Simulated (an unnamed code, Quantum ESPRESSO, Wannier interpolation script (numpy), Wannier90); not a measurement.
# Berry curvature and Hall response of free-standing triangular Os monolayer, spacing 2.603 A, part 3 of 3

Wanted: a Wannier model of free-standing triangular Os monolayer, spacing 2.603 A with spin–orbit coupling, checked against the run, and its Hall response.

Quantum ESPRESSO and Wannier90; PBE, plane waves, spinors with spin–orbit coupling; Wannier interpolation.

So far. Step 2 (The state with spin–orbit coupling): The run ends ferromagnetic, in the typed pattern.

## 9. Sums over the zone

Level of this step: Wannier interpolation of PBE plane-wave DFT on spinors with spin-orbit coupling, PseudoDojo norm-conserving fully relativistic potentials; rigid bands, intrinsic parts; majority spin along the axis (Wannier interpolation script (numpy)).

The Berry curvature peaks sharply where spin–orbit coupling splits states near the Fermi energy, so the sum is repeated on finer meshes, and a temperature smooths the occupation step.

A script takes Wannier90's subspace and gauge as they are, with no iterations of its own, and reads the exact spin matrices. Pairs of states closer than 0.02 eV are damped in the spin and orbital sums (the key broadening serves the optics alone). Meshes are rounded to multiples of the Wannier mesh, and the results are averaged over the point group, which imposes its zeros and equalities. The cell holds 14.0 Å along the normal, vacuum included. Logs give S/cm of that cell; tables and results give the sheet's conductance, and components with a current or field along the normal have no meaning. The axis is that of the majority spin, which the programs print as a positive magnetization.

berry.in reads:

```
seed = w
model = wannier90
reduce_mesh = true
fermi_energy = -0.57612
temperature = 100
threads = 2
electrons = 8
moments = 0.000 -0.000 0.529
meshes = 72 72 1  156 156 1  234 234 1
outer_window = -8.53 32.37
frozen_window = -8.53 2.42
broadening = 0.2
plane = -0.5 -0.5 -0.0  1 0 0  0 1 0
plane_points = 61
node_window = 0.2
node_mesh = 14
```

On the command line:

```sh
$ python berry.py berry.in
```

Output:

```text
Wannier interpolation of Berry-phase quantities

 bands 81, functions 18, k-points 36 (6 6 1), neighbours 8
 states in the outer window: 56 to 79; frozen: 10 to 14
 subspace: Omega_I = 17.2712 A^2 [...]; least singular value of the projections 6.45e-02; [...]; share on the trial orbitals 0.9885
 total spread 28.6505 A^2
   n      centre (A)                     spread (A^2)
   1    0.0000    0.0000    7.0000     2.0582
   2    0.0000    0.0000    7.0000     2.0787
   3    0.0000    0.0000    7.0000     2.3056
   4    0.0000    0.0000    7.0000     2.3550
   5    0.0000    0.0000    7.0000     2.5100
   6    0.0000    0.0000    7.0000     2.5320
[...]
sums are averaged over 24 operations of the point group (12 with time reversal)
 Fermi level of the model for 8 electrons at 100 K: -0.4904 eV (+86 meV from the typed one)
 model ready after 1 s

 anomalous Hall conductivity at the Fermi level (S/cm)
   mesh            T = 0: yz          zx          xy    |  T: yz          zx          xy       seconds   points summed
   72   72    1          0.0         0.0       -18.3  |         0.0         0.0        -5.6       1.2      5184
  156  156    1          0.0         0.0        14.4  |         0.0         0.0        26.5       0.6      2520
  234  234    1          0.0         0.0        40.1  |         0.0         0.0        34.3       1.3      5292
 mesh 72 72 1: spin Hall z:xy x:yz y:zx     190.6       5.2      39.9; orbital    1364.7    -139.4     554.2; Nernst   0.000   0.000   0.640
 mesh 156 156 1: spin Hall z:xy x:yz y:zx     203.6       4.9      44.1; orbital    1370.5    -139.6     567.7; Nernst   0.000   0.000   0.443
 mesh 234 234 1: spin Hall z:xy x:yz y:zx     208.1       4.5      45.6; orbital    1365.4    -139.5     541.8; Nernst   0.000   0.000   0.622
 largest part removed by the averaging on the shifted mesh 72 72 1 (noise of model and mesh): ahc 0, shc 3, ohc 6

 at the Fermi level, T = 100 K: states below 8.000, density of states 1.357 /eV a cell
 anomalous Nernst conductivity yz zx xy (A/(m K)):     0.000     0.000     0.622
 plasma energies xx yy zz (eV):    5.741    5.741    0.000
 spin moment of the model (muB):    0.000    0.000    0.655
 orbital moment about the atoms (muB):   0.0000   0.0000   0.0393
 spin Hall conductivity ((hbar/e) S/cm); rows current, columns field
   x         0.0        0.0        0.0
             0.0        0.0        4.5
             0.0      -45.6        0.0
   y         0.0        0.0       -4.5
             0.0        0.0        0.0
            45.6        0.0        0.0
   z         0.0      208.1        0.0
          -208.1        0.0        0.0
             0.0        0.0        0.0
 orbital (atom-centred) Hall conductivity ((hbar/e) S/cm); rows current, columns field
   x         0.0        0.0        0.0
             0.0        0.0     -139.5
             0.0     -541.8        0.0
   y         0.0        0.0      139.5
             0.0        0.0        0.0
           541.8        0.0        0.0
   z         0.0     1365.4        0.0
         -1365.4        0.0        0.0
             0.0        0.0        0.0
[...]
curvature map on 61 x 61 points: largest |Omega| x y z (A^2)        0.0        0.0       50.0

 touching points of neighbouring bands within 0.2 eV: 2 found (0 s; the search isn't exhaustive)
    k (fractional)              lower band  E-EF (eV)  Chern number
  -0.0523  -0.3437   0.0000        6      -0.180 line or unresolved
  -0.3437  -0.0523   0.0000        6      -0.180 line or unresolved

 done after 5 s
```

Wall time 5.2 s (2 threads of Arm Neoverse V2, shared host); peak memory 0.2 GiB; 8.5 s of CPU time.

Counting electrons on the dense mesh moves the Fermi energy by +86 meV from the typed one; the mesh and smearing of the self-consistent run and the miss of the model all enter. All sums of the script use the moved value.

The model follows the run's bands within 1.5 eV of the Fermi energy to 29 meV r.m.s. and 128 meV at worst, inside the 50 and 400 meV that were set as limits.

On the meshes from coarse to fine the Hall conductance at 100 K reads -0.020, 0.096 and 0.124 e²/h. The last step changes it by about 23 %, so the sum is not converged.

On the meshes from coarse to fine the spin Hall component z:xy at 100 K reads 0.689, 0.736 and 0.752 (hbar/e) e²/h. The last step changes it by about 2 %, so at the Fermi energy the sum has settled for this model.

T = 100 K, mesh [234, 234, 1]. Anomalous Hall conductivity, xy against shift of the Fermi energy, zero at the neutral filling:

```
shift of the Fermi energy (eV)  anomalous Hall conductivity, xy (e²/h)
                         -1.50                                  -0.647
                         -1.40                                  -0.984
                         -1.35                                   -1.13
                         -1.25                                   -1.41
                         -1.20                                   -1.65
                         -1.10                                   -1.85
                         -1.00                                   -1.95
                         -0.95                                   -1.20
                         -0.85                                  -0.152
                         -0.75                                   -0.01
                         -0.70                                   0.897
                         -0.60                                    1.80
                         -0.55                                    2.01
                         -0.45                                    2.02
                         -0.35                                    1.94
                         -0.30                                    2.19
                         -0.20                                    2.67
                         -0.10                                    1.43
                         -0.05                                   0.671
                          0.00                                   0.124
                          0.05                                  -0.211
                          0.10                                  -0.475
                          0.20                                  -0.742
                          0.30                                  -0.787
                          0.35                                  -0.733
                          0.45                                  -0.691
                          0.55                                  -0.799
                          0.60                                  -0.853
                          0.70                                  -0.554
                          0.75                                  -0.977
                          0.85                                    1.02
                          0.95                                     1.1
                          1.00                                   0.208
                          1.10                                   -1.22
                          1.20                                   -1.76
                          1.25                                   -1.86
                          1.35                                   -1.21
                          1.40                                  -0.996
                          1.50                                  -0.942
```

T = 100 K, mesh [234, 234, 1]. Table of spin Hall conductivity, z:xy by shift of the Fermi energy, zero at the neutral filling:

```
shift of the Fermi energy (eV)  spin Hall conductivity, z:xy ((hbar/e) e²/h)
                         -1.50                                        -0.797
                         -1.40                                        -0.663
                         -1.35                                        -0.586
                         -1.25                                        -0.318
                         -1.20                                         -0.13
                         -1.10                                         0.207
                         -1.00                                         0.482
                         -0.95                                         0.388
                         -0.85                                         0.185
                         -0.75                                         0.043
                         -0.70                                         0.078
                         -0.60                                         0.189
                         -0.55                                         0.269
                         -0.45                                         0.531
                         -0.35                                         0.921
                         -0.30                                          1.19
                         -0.20                                          1.68
                         -0.10                                          1.29
                         -0.05                                         0.981
                          0.00                                         0.752
                          0.05                                         0.609
                          0.10                                         0.495
                          0.20                                         0.376
                          0.30                                         0.269
                          0.35                                         0.206
                          0.45                                          0.07
                          0.55                                        -0.113
                          0.60                                        -0.211
                          0.70                                        -0.279
                          0.75                                        -0.556
                          0.85                                        -0.339
                          0.95                                        -0.117
                          1.00                                         0.013
                          1.10                                        -0.029
                          1.20                                        -0.015
                          1.25                                        -0.004
                          1.35                                        -0.009
                          1.40                                         0.013
                          1.50                                         0.186
```

The orbital current is built from atom-centred L of all projected shells; its size, and at times its sign, hang on that choice and on the model.

T = 100 K, mesh [234, 234, 1]. The orbital Hall conductivity, z:xy by shift of the Fermi energy, zero at the neutral filling:

shift of the Fermi energy (eV), orbital Hall conductivity, z:xy ((hbar/e) e²/h) and a bar from the least value:
```
    -1.50       3.76 
    -1.40       3.91 ##
    -1.35       4.02 ####
    -1.25       4.33 #########
    -1.20       4.50 ###########
    -1.10       4.82 ################
    -1.00       4.46 ###########
    -0.95       4.25 #######
    -0.85       4.05 ####
    -0.75       3.90 ##
    -0.70       3.87 ##
    -0.60       3.95 ###
    -0.55       4.05 ####
    -0.45       4.28 ########
    -0.35       4.54 ############
    -0.30       4.74 ###############
    -0.20       5.21 ######################
    -0.10       5.02 ###################
    -0.05       4.96 ##################
     0.00       4.93 ##################
     0.05       4.94 ##################
     0.10       4.96 ##################
     0.20       5.00 ###################
     0.30       5.04 ###################
     0.35       5.06 ####################
     0.45       5.08 ####################
     0.55       5.03 ###################
     0.60       4.94 ##################
     0.70       4.82 ################
     0.75       5.09 ####################
     0.85       5.40 #########################
     0.95       5.65 #############################
     1.00       5.74 ##############################
     1.10       5.62 ############################
     1.20       5.59 ############################
     1.25       5.56 ###########################
     1.35       5.30 #######################
     1.40       5.16 #####################
     1.50       4.83 ################
```

Sign(Ω) log10(1 + |Ω|/Å²), Ω along z of the filled states over k along [1.0, 0.0, 0.0] and k along [0.0, 1.0, 0.0].

Ten even steps from '0' (-0.95) to '9' (0.78), each cell a mean:
```
556644677535755556305666513655
555629877788445556355555554556
665408899999733457434555555624
363277777777777524614555555541
669877666666666778975655555556
669976666666666667897665555556
669986666555555666789866654556
369986665555555556668997413721
569876665555555555666789944444
662676665555555555566667816666
555177665555555555555666724555
555427666555555555555566771555
666618766665555555555566676266
444449987666555555555566678965
127314799866655555555566689963
655456668987666555555666689966
655555566798766666666666679966
655555556579877666666666778966
145555555416425777777777772363
426555555434754337999998804566
655455555553655544887778926555
556315666503655557535776446655
```
Columns: k along [1.0, 0.0, 0.0] from -0.5 to 0.5; rows upwards: k along [0.0, 1.0, 0.0] from -0.5 to 0.5.

## 10. What came out

```
state                                                     : ferromagnetic
anomalous Hall conductivity at 100 K, σ_xy                : 0.124 e²/h
anomalous Nernst conductivity at 100 K                    : 0.87 nA/K, in doubt
spin Hall conductivity z:xy (spin:current,field) at 100 K : 0.752 (hbar/e) e²/h
Wannier functions                                         : 18, miss along the path 29 meV r.m.s. near the Fermi energy
```

In words: At 100 K the intrinsic Hall conductivity of the sheet is 0.124 e²/h (in doubt, see below). The spin Hall conductivity z:xy is 0.752 (hbar/e) e²/h. Within ±1.0 eV this spin Hall component is largest in size, about 1.7, with the Fermi energy shifted by -0.20 eV, and it changes sign in that range; away from zero shift the mesh wasn't checked. In doubt: the Hall value (not converged in the mesh) and the Nernst value (not converged in the mesh). A shift of the Fermi energy by ±0.1 eV moves the largest component between -0.475 and 1.43 e²/h, so doping, disorder or another functional can change it much. The curve is so steep there that the model's miss of 29 meV alone stands for about 0.25 e²/h. The curvature on the map reaches about 50 Å². In the results only the spin Hall component with the spin along the moments is given; where spin–orbit splittings are small, it also hangs on the damping of close pairs (0.02 eV here). Only the intrinsic part is computed; wherever there are carriers, scattering adds side-jump and skew parts of either sign. The typed magnetic state was kept; it was not shown to be the lowest, and a real sample may order otherwise. The atoms were not relaxed.

[Logs and program files are shortened in this print: banners, set-up blocks, solver, clock and traceback lines can be left out without a mark of their own.]

[Logs are printed without paths, hosts, clocks, repeated set-up lines and the standing remarks that a program may print on its own settings, such as how far it seeks lower states.]

[Hosts, paths, dates, database ids (printed as entryN), source tags and the programs' standing remarks are cut or masked in the printed files.]

[Where a cell is said to come from a database of computed structures, the database is the Materials Project.]

[Lattice constants of own cells that a recipe calls measured were typed without a cited source.]

[This study's Quantum ESPRESSO runs used version 7.5.]
